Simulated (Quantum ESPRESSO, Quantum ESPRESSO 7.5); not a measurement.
# F-SiSi-F chair, 1 layer against a metal electrode, stepped through the charge of the slab

What law, if any, do the results for F-SiSi-F chair, 1 layer against a metal electrode follow against the charge of the slab?

Program: Quantum ESPRESSO 7.5. Level of theory: plane-wave DFT, PBE, GBRV ultrasoft pseudopotentials (geometry by pw.x at PBE-D3(BJ), GBRV ultrasoft). Results are calculated unless marked as measured.

## 1. The structure

The cell holds 4 atoms: 2 F and 2 Si. Cell: a = 3.663 Å, b = 3.663 Å, c = 20.100 Å, α = 90.0°, β = 90.0°, γ = 120.0°. Vacuum lies along c.

Set-up: The slab is relaxed neutral under PBE-D3(BJ), then held. ESM with bc3: vacuum below and a metal electrode about 6 Å above the top atoms. Fermi-Dirac smearing of 0.004 Ry and a dense mesh. Charges are set per cell from the starting area.

Members 2, 3, 4.5, 6, 7 and 8 took the same steps and show in the table alone.

This sheet is a model structure: its symmetry is held, and its stability is not tested here.

## 2. Variable-cell relaxation of the reference

What the set-up leaves free in this member is relaxed.

Contents of ref.relax.in:

```
&control
  prefix = 'ref.relax'
  outdir = './out'
  pseudo_dir = './pseudo'
  nstep = 80
  forc_conv_thr = 0.0004
  calculation = 'vc-relax'
  etot_conv_thr = 1e-06
/
&system
  ibrav = 0
  nat = 4
  ntyp = 2
  ecutwfc = 50
  ecutrho = 250
  vdw_corr = 'grimme-d3'
  dftd3_version = 4
  occupations = 'smearing'
  smearing = 'fd'
  degauss = 0.004
/
&electrons
  conv_thr = 1e-09
  mixing_beta = 0.4
  electron_maxstep = 120
  mixing_mode = 'plain'
/
&ions
/
&cell
  cell_dofree = '2Dxy'
  press_conv_thr = 0.3
/
ATOMIC_SPECIES
  F   18.9984  f_pbe_v1.4.uspp.F.UPF
  Si  28.0850  si_pbe_v1.uspp.F.UPF
CELL_PARAMETERS angstrom
  3.66300000000000 0.00000000000000 0.00000000000000
  -1.83150000000000 3.17225105406240 0.00000000000000
  0.00000000000000 0.00000000000000 20.10000000000000
ATOMIC_POSITIONS crystal
  F   0.666666666700 0.333333333300 0.398009950249
  Si  0.666666666700 0.333333333300 0.481592039801
  Si  0.333333333300 0.666666666700 0.518407960199
  F   0.333333333300 0.666666666700 0.601990049751
K_POINTS automatic
  12 12 1 0 0 0
```

Command:

```console
$ OMP_NUM_THREADS=1 mpirun -n 4 pw.x -nk 4 -in ref.relax.in > ref.relax.out
```

Output:

```text
Program PWSCF v.7.5 starts
[citation notice left out]

     Parallel version (MPI & OpenMP), running on       4 processor cores
     Number of MPI processes:                 4
     Threads/MPI process:                     1

     MPI processes distributed on     1 nodes
[...]
Current dimensions of program PWSCF are:
     Max number of different atomic species (ntypx) = 10
     Max number of k-points (npk) =  40000
     Max angular momentum in pseudopotentials (lmaxx) =  4
     Message from routine setup:
     using ibrav=0 with symmetry is DISCOURAGED, use correct ibrav instead

     K-points division:     npool     =       4
     Subspace diagonalization in iterative solution of the eigenvalue problem:
     a serial algorithm will be used

     G-vector sticks info
     --------------------
     sticks:   dense  smooth     PW     G-vecs:    dense   smooth      PW
     Sum         823     661    199               105197    75351   12159

     Using Slab Decomposition

     bravais-lattice index     =            0
     lattice parameter (alat)  =       6.9221  a.u.
     unit-cell volume          =    1576.1485 (a.u.)^3
     number of atoms/cell      =            4
     number of atomic types    =            2
     number of electrons       =        22.00
     number of Kohn-Sham states=           15
     kinetic-energy cutoff     =      50.0000  Ry
     charge density cutoff     =     250.0000  Ry
     scf convergence threshold =      1.0E-09
     mixing beta               =       0.4000
     number of iterations used =            8  plain     mixing
     energy convergence thresh.=      1.0E-06
     force convergence thresh. =      4.0E-04
     press convergence thresh. =      3.0E-01
     Exchange-correlation= SLA  PW   PBE  PBE
                           (   1   4   3   4   0   0   0)
     nstep                     =           80

     celldm(1)=   6.922067  celldm(2)=   0.000000  celldm(3)=   0.000000
     celldm(4)=   0.000000  celldm(5)=   0.000000  celldm(6)=   0.000000

     crystal axes: (cart. coord. in units of alat)
               a(1) = (   1.000000   0.000000   0.000000 )
               a(2) = (  -0.500000   0.866025   0.000000 )
               a(3) = (   0.000000   0.000000   5.487305 )

     reciprocal axes: (cart. coord. in units 2 pi/alat)
               b(1) = (  1.000000  0.577350 -0.000000 )
               b(2) = (  0.000000  1.154701  0.000000 )
               b(3) = (  0.000000 -0.000000  0.182239 )

     PseudoPot. # 1 for F  read from file:
     ./pseudo/f_pbe_v1.4.uspp.F.UPF
     Pseudo is Ultrasoft, Zval =  7.0
     Generated by new atomic code, or converted to UPF format
     Using radial grid of  799 points,  4 beta functions with:
                l(1) =   0
                l(2) =   0
                l(3) =   1
                l(4) =   1
     Q(r) pseudized with  8 coefficients,  rinner =    0.950   0.950   0.950

     PseudoPot. # 2 for Si read from file:
     ./pseudo/si_pbe_v1.uspp.F.UPF
     Pseudo is Ultrasoft + core correction, Zval =  4.0
     Generated by new atomic code, or converted to UPF format
     Using radial grid of  899 points,  6 beta functions with:
                l(1) =   0
                l(2) =   0
                l(3) =   1
                l(4) =   1
                l(5) =   2
                l(6) =   2
     Q(r) pseudized with  8 coefficients,  rinner =    0.900   0.900   0.900
                                                       0.900   0.900

     atomic species   valence    mass     pseudopotential
     F                 7.00    18.99840     F ( 1.00)
     Si                4.00    28.08500     Si( 1.00)

     12 Sym. Ops., with inversion, found

   Cartesian axes

     site n.     atom                  positions (alat units)
         1        F      tau(   1) = (   0.5000000   0.2886751   2.1840022  )
         2        Si     tau(   2) = (   0.5000000   0.2886751   2.6426426  )
         3        Si     tau(   3) = (  -0.0000000   0.5773503   2.8446628  )
         4        F      tau(   4) = (  -0.0000000   0.5773503   3.3033033  )

     --------------------------------------------
     DFT-D3 Dispersion Correction (3-body terms):
     --------------------------------------------
       Reference C6 values for interpolation:

         atom   Coordination number   C6
         F          0.000            19.38
         F          0.998            14.27
         Si         0.000           635.71
         Si         0.951           540.53
         Si         1.944           466.25
         Si         2.941           443.01
         Si         3.868           299.55

       Values used:

         atom   Coordination number  R0_AB[au]  C6      C8
         F          1.027            2.173     14.33    245.29
         Si         4.094            3.583    300.29  21478.85
         Si         4.094            3.583    300.29  21478.85
         F          1.027            2.173     14.33    245.29

         Molecular C6 ( Ry / a.u.^6 ) =      1706.95

     number of k points=    19  Fermi-Dirac smearing, width (Ry)=  0.0040
                       cart. coord. in units 2pi/alat
        k(    1) = (   0.0000000   0.0000000   0.0000000), wk =   0.0138889
        k(    2) = (   0.0000000   0.0962250   0.0000000), wk =   0.0833333
        k(    3) = (   0.0000000   0.1924501   0.0000000), wk =   0.0833333
        k(    4) = (   0.0000000   0.2886751   0.0000000), wk =   0.0833333
        k(    5) = (   0.0000000   0.3849002   0.0000000), wk =   0.0833333
        k(    6) = (   0.0000000   0.4811252   0.0000000), wk =   0.0833333
        k(    7) = (   0.0000000  -0.5773503   0.0000000), wk =   0.0416667
        k(    8) = (   0.0833333   0.1443376   0.0000000), wk =   0.0833333
        k(    9) = (   0.0833333   0.2405626   0.0000000), wk =   0.1666667
        k(   10) = (   0.0833333   0.3367877   0.0000000), wk =   0.1666667
[...]
k(   19) = (   0.3333333   0.5773503   0.0000000), wk =   0.0277778

     Dense  grid:   105197 G-vectors     FFT dimensions: (  36,  36, 192)

     Smooth grid:    75351 G-vectors     FFT dimensions: (  32,  32, 180)

     Estimated max dynamical RAM per process >     170.54 MB

     Estimated total dynamical RAM >     605.11 MB

     Initial potential from superposition of free atoms

     starting charge      21.9987, renormalised to      22.0000

     negative rho (up, down):  2.085E-04 0.000E+00
     Starting wfcs are   16 randomized atomic wfcs

     total cpu time spent up to now is        2.7 secs

     per-process dynamical memory:    85.1 Mb

[...]
estimated scf accuracy    <       0.00008953 Ry

[...]
iteration #  7     ecut=    50.00 Ry     beta= 0.40
[...]
negative rho (up, down):  2.504E-04 0.000E+00

[...]
End of self-consistent calculation

[...]
the Fermi energy is    -3.2266 ev

!    total energy              =    -116.61815439 Ry
     estimated scf accuracy    <          4.0E-11 Ry
     smearing contrib. (-TS)   =      -0.00015911 Ry
     internal energy E=F+TS    =    -116.61799528 Ry

     The total energy is F=E-TS. E is the sum of the following terms:
     one-electron contribution =    -525.07134116 Ry
     hartree contribution      =     267.90946055 Ry
     xc contribution           =     -27.45730955 Ry
     ewald contribution        =     168.03200880 Ry
     DFT-D3 Dispersion         =      -0.03081391 Ry

     convergence has been achieved in   7 iterations

     negative rho (up, down):  2.504E-04 0.000E+00

     Forces acting on atoms (cartesian axes, Ry/au):

     atom    1 type  1   force =     0.00000000   -0.00000000   -0.00684206
     atom    2 type  2   force =     0.00000000    0.00000000    0.01014714
     atom    3 type  2   force =    -0.00000000   -0.00000000   -0.01014714
     atom    4 type  1   force =    -0.00000000    0.00000000    0.00684206

     Total force =     0.017308     Total SCF correction =     0.000016

     Computing stress (Cartesian axis) and pressure

     negative rho (up, down):  2.504E-04 0.000E+00
          total   stress  (Ry/bohr**3)                   (kbar)     P=       16.15
   0.00015347  -0.00000000  -0.00000000           22.58       -0.00       -0.00
  -0.00000000   0.00015347  -0.00000000           -0.00       22.58       -0.00
   0.00000000   0.00000000   0.00002248            0.00        0.00        3.31

     Energy error            =      2.8E-03 Ry
     Gradient error          =      1.0E-02 Ry/Bohr
     Cell gradient error     =      2.3E+01 kbar

     number of scf cycles    =   3
     number of bfgs steps    =   2

     enthalpy           old  =    -116.6153471204 Ry
     enthalpy           new  =    -116.6181543857 Ry

     CASE: enthalpy          _new < enthalpy          _old

     WARNING: bfgs curvature condition failed, Theta= 0.964
     new trust radius        =       0.0404721927 bohr
     new conv_thr            =       0.0000000003 Ry

     new unit-cell volume =   1625.77054 a.u.^3 (   240.91434 Ang^3 )
     density =      0.64906 g/cm^3

CELL_PARAMETERS (angstrom)
   3.720214488   0.000000000   0.000000000
  -1.860107244   3.221800254   0.000000000
   0.000000000   0.000000000  20.100000000

ATOMIC_POSITIONS (crystal)
F                0.6666666667        0.3333333333        0.3990281970
Si               0.6666666667        0.3333333333        0.4797792824
Si               0.3333333333        0.6666666667        0.5202207176
F                0.3333333333        0.6666666667        0.6009718030

[...]
NEW-OLD atomic charge density approx. for the potential
     New effective cutoffs (rho, wfc):  249.45   49.93

     negative rho (up, down):  2.485E-04 0.000E+00

     total cpu time spent up to now is       32.0 secs

     per-process dynamical memory:   100.5 Mb

[...]
!    total energy              =    -116.62062212 Ry
[...]
Total force =     0.012565     Total SCF correction =     0.000023
[...]
number of bfgs steps    =   3
[...]
new trust radius        =       0.0607082891 bohr
[...]
!    total energy              =    -116.62380868 Ry
[...]
Total force =     0.011391     Total SCF correction =     0.000054
[...]
number of bfgs steps    =   4
[...]
new trust radius        =       0.0910624337 bohr
[...]
!    total energy              =    -116.62763980 Ry
[...]
Total force =     0.013001     Total SCF correction =     0.000053
[...]
number of bfgs steps    =   5
[...]
new trust radius        =       0.1365936505 bohr
[...]
!    total energy              =    -116.63146554 Ry
[...]
Total force =     0.016192     Total SCF correction =     0.000034
[...]
number of bfgs steps    =   6
[...]
new trust radius        =       0.1581111653 bohr
[...]
!    total energy              =    -116.63337574 Ry
[...]
Total force =     0.016550     Total SCF correction =     0.000047
[...]
number of bfgs steps    =   7
[...]
new trust radius        =       0.0288385027 bohr
[...]
!    total energy              =    -116.63362187 Ry
[...]
Total force =     0.012895     Total SCF correction =     0.000017
[...]
number of bfgs steps    =   8
[...]
new trust radius        =       0.0254195258 bohr
[...]
!    total energy              =    -116.63392065 Ry
[...]
Total force =     0.005602     Total SCF correction =     0.000016
[...]
number of bfgs steps    =   9
[...]
new trust radius        =       0.0123407884 bohr
[...]
!    total energy              =    -116.63401997 Ry
[...]
Total force =     0.002833     Total SCF correction =     0.000010
[...]
number of bfgs steps    =  10
[...]
new trust radius        =       0.0132956309 bohr
[...]
Self-consistent Calculation

     iteration #  1     ecut=    50.00 Ry     beta= 0.40
     Davidson diagonalization with overlap
     ethr =  1.00E-06,  avg # of iterations =  3.0

     Threshold (ethr) on eigenvalues was too large:
     Diagonalizing with lowered threshold

     Davidson diagonalization with overlap
     ethr =  8.96E-09,  avg # of iterations =  3.0

     negative rho (up, down):  4.629E-04 0.000E+00

     total cpu time spent up to now is      104.7 secs

     total energy              =    -116.63404121 Ry
     estimated scf accuracy    <       0.00000285 Ry

[...]
iteration #  6     ecut=    50.00 Ry     beta= 0.40
[...]
negative rho (up, down):  4.598E-04 0.000E+00

[...]
End of self-consistent calculation

          k = 0.0000 0.0000 0.0000 (  9475 PWs)   bands (ev):

   -28.3334 -28.3087 -14.2054 -11.0901  -9.6437  -9.0402  -9.0402  -8.8917
    -8.8917  -3.9309  -3.9309  -3.2684  -0.2038  -0.2038  -0.1526

          k =-0.0000 0.0895 0.0000 (  9441 PWs)   bands (ev):

   -28.3318 -28.3078 -14.1432 -11.0956  -9.6609  -9.0893  -9.0551  -8.8941
    -8.8805  -4.5105  -4.0543  -2.9896  -0.3537   0.0786   0.2959

          k =-0.0000 0.1789 0.0000 (  9411 PWs)   bands (ev):

   -28.3272 -28.3055 -13.9593 -11.1182  -9.7092  -9.2233  -9.0947  -8.9019
    -8.8504  -5.4668  -4.3324  -2.6379  -0.6910   0.8276   1.3480

          k =-0.0000 0.2684 0.0000 (  9377 PWs)   bands (ev):

   -28.3207 -28.3025 -13.6643 -11.1790  -9.7812  -9.4131  -9.1466  -8.9146
    -8.8010  -6.3943  -4.6269  -2.3102  -0.9581   1.8811   2.4517

          k =-0.0000 0.3579 0.0000 (  9394 PWs)   bands (ev):

   -28.3139 -28.2999 -13.2824 -11.3154  -9.8736  -9.6035  -9.1971  -8.9287
    -8.7293  -7.1477  -4.8627  -2.1527  -0.8887   2.1052   3.1284

          k =-0.0000 0.4473 0.0000 (  9428 PWs)   bands (ev):

   -28.3083 -28.2985 -12.8753 -11.5462  -9.9724  -9.7219  -9.2335  -8.9396
    -8.6408  -7.6517  -5.0103  -2.1847  -0.4472   1.2517   4.0401

[...]
-28.3039 -28.2982 -12.4916 -11.7660  -9.9
[key lines of the parts left out:]
total energy              =    -116.63404149 Ry
the Fermi energy is    -3.5694 ev
convergence has been achieved in   8 iterations
```

Run time: 2.3 min. Hardware: 4 MPI ranks of AMD EPYC 9B14 (Zen 4), shared host; peak memory 0.92 GiB.

The steps of the relaxation:

```tsv
step	energy less that of the first step (eV)	largest force (eV/Å)	volume (Å³)
1	0.0000	2.0509	233.56
2	-0.1502	0.4950	236.32
3	-0.1884	0.2609	238.50
4	-0.2219	0.2208	240.91
5	-0.2653	0.2007	244.56
6	-0.3174	0.1680	250.07
7	-0.3695	0.2731	258.45
8	-0.3955	0.2962	268.33
9	-0.3988	0.2248	270.15
10	-0.4029	0.0797	271.56
11	-0.4042	0.0507	271.01
12	-0.4045	0.0129	270.17
13	-0.4045	0.0026	269.99
14	-0.4051	0.0026	269.99
```

```tsv
cell as run	before	after	change
a (Å)	3.663	3.938	+7.5 %
b (Å)	3.663	3.938	+7.5 %
```

The atoms that moved most (Å, along periodic axes as changes of fractional coordinates times the final cell, across vacuum about the mean position):

```tsv
atom	dx	dy	dz	length
F4	0.000	0.000	-0.067	0.067
F1	0.000	0.000	0.067	0.067
Si2	0.000	0.000	0.018	0.018
Si3	0.000	0.000	-0.018	0.018
```

The relaxed structure:

```xyz
4
Lattice="3.9383 0.0000 0.0000 -1.9691 3.4107 0.0000 0.0000 0.0000 20.1000" Properties=species:S:1:pos:R:3
F     1.9691    1.1369    8.0666
Si    1.9691    1.1369    9.6976
Si    0.0000    2.2738   10.4024
F     0.0000    2.2738   12.0334
```

 The last row is no step: it is a fresh SCF in the final cell with a new plane-wave basis, -1 meV from the row before.

This step gave:

| Item | Value |
| --- | --- |
| free energy | -1586.8876 eV |
| Fermi energy | -3.575 eV |

(Continued in part 2 of 2.)

[Logs are printed without paths, hosts, clocks, repeated set-up lines and the standing remarks that a program may print on its own settings, such as how far it seeks lower states.]

[Hosts, paths, dates, database ids (printed as entryN), source tags and the programs' standing remarks are cut or masked in the printed files.]

[Maps of the electrostatic potential energy from the unnamed code leave out the sawtooth potential of an applied field or a dipole correction, so their vacuum need not be flat; planar profiles and work functions include it.]
